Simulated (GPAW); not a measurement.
**honeycomb PN monolayer: simulated STM images**

The cell holds 2 atoms: 1 N and 1 P. Its edges and angles: a = 2.702 Å, b = 2.702 Å, c = 16.881 Å, α = 90.0°, β = 90.0°, γ = 120.0°. Vacuum lies along c.

```
method                                                                              : GPAW, PAW setups; slab in vacuum (and 1 further level or step)
program                                                                             : GPAW 26.7.0
settings of one run                                                                 : mode pw, cutoff 500 eV, PBE, k mesh (12, 12), fermi-dirac smearing, smearing width 0.05 eV, nbands 160, dipole on, probe 5.8 Å, height 3 Å, vac 8 Å, STM (-0.5, 0.5) V
cost                                                                                : 3 runs, 83 s in all on 1 thread of Arm Neoverse V1, shared host (the runs of this entry)
notes                                                                               : The levels nearest the Fermi level on the mesh lie 1.91 eV apart, so the slab is gapped there: the smearing puts the Fermi level inside the gap, and from either face the ionisation energy is the work function plus 1.00 eV. Both are Kohn-Sham levels on the mesh, and semilocal gaps are too small, so the affinity tends to come out too large and the ionisation energy too small. The relaxation of atoms and cell ran in a fully periodic cell without the dipole layer, so the atoms of this polar layer felt a small spurious field. The layer’s cell and atoms come from the relaxation; spin-orbit coupling and temperature are left out.
work function, upper and lower face (Fermi level placed in the gap by the smearing) : 5.706 and 6.456 eV
ionisation energy from the upper face (highest filled level on the mesh)            : 6.70 eV
electron affinity from the upper face (lowest empty Kohn-Sham level on the mesh)    : 4.79 eV
dipole along the normal                                                             : 0.0263 e Å
```

With plane waves and PBE the ionisation energy from the upper face is 6.70 eV and the Kohn-Sham electron affinity 4.79 eV. The two faces differ by 0.75 eV, the step that the slab's dipole makes (e p/(ε0 A) gives 0.75 eV), so the dipole layer is needed.

[Logs are printed without paths, hosts, clocks, repeated set-up lines and the standing remarks that a program may print on its own settings, such as how far it seeks lower states.]

[Hosts, paths, dates, database ids (printed as entryN), source tags and the programs' standing remarks are cut or masked in the printed files.]
